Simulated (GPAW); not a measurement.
GaS (GaSe-type monolayer), treated twice.

The cell holds 4 atoms: 2 Ga and 2 S. Its edges and angles: a = 3.550 Å, b = 3.550 Å, c = 15.300 Å, α = 90.0°, β = 90.0°, γ = 120.0°. Vacuum lies along c.

```xyz
4
Lattice="3.5497 0.0000 0.0000 -1.7748 3.0741 0.0000 0.0000 0.0000 15.3000" Properties=species:S:1:pos:R:3
Ga    0.0000    2.0494    8.8600
Ga    0.0000    2.0494    6.4400
S     1.7748    1.0247    9.9541
S     1.7748    1.0247    5.3459
```

The structure was relaxed with LDA. The runs that relaxed it are not among those shown.

The first (GPAW, one-shot HSE06 on LDA, PAW, 9×9×1 mesh, static) moved the gap on the mesh from 2.49 eV to 3.42 eV.

Question: What gap does the second give (GPAW, G0W0 on LDA, extrapolated in the cutoff, PAW, 9×9×1 mesh, screening to 80 eV, full frequency, Hilbert transform)?

4.14 eV, that is +0.72 eV from the first. The hybrid holds a fixed share of exchange, while G0W0 computes the screening of this system.

These stock PAW sets were not made for GW; the filled d or f shell of Ga lies in the frozen core, which bears on start and correction.

In the G0W0, extrapolated in the cutoff run levels were corrected at 3 k points alone, so a gap called «on the mesh» is the least over those, and an edge elsewhere would be missed.

Measured cost of this study's runs, whether or not they are used above (GPAW, GaS, 4 atoms, cutoff 450 eV), all on 8 MPI ranks of Arm Neoverse V1, shared host:

| run | level | k-mesh | bands | screening cutoff | frequencies | wall time |
| --- | --- | --- | --- | --- | --- | --- |
| SCF | LDA | 12×12×1 | – | – | – | 6.5 s |
| states at fixed density | LDA | 9×9×1 | 281 | – | – | 92 s |
| hybrid levels | HSE06 on LDA | 9×9×1 | – | – | – | 4 s |
| G0W0 | LDA | 9×9×1 | – | 80 eV | full frequency | 6.6 min |

Each time is that of one step. Some steps read the files of earlier runs, which need not all be listed here.

[Paths, hosts, dates, memory and timing lines, banners, echoed tables and standing remarks are left out of the program output.]

[Logs are printed without paths, hosts, clocks, repeated set-up lines and the standing remarks that a program may print on its own settings, such as how far it seeks lower states.]

[Runs of the session that timed out or met a known fault of the program may be left out.]

[Hosts, paths, dates, database ids (printed as entryN), source tags and the programs' standing remarks are cut or masked in the printed files.]
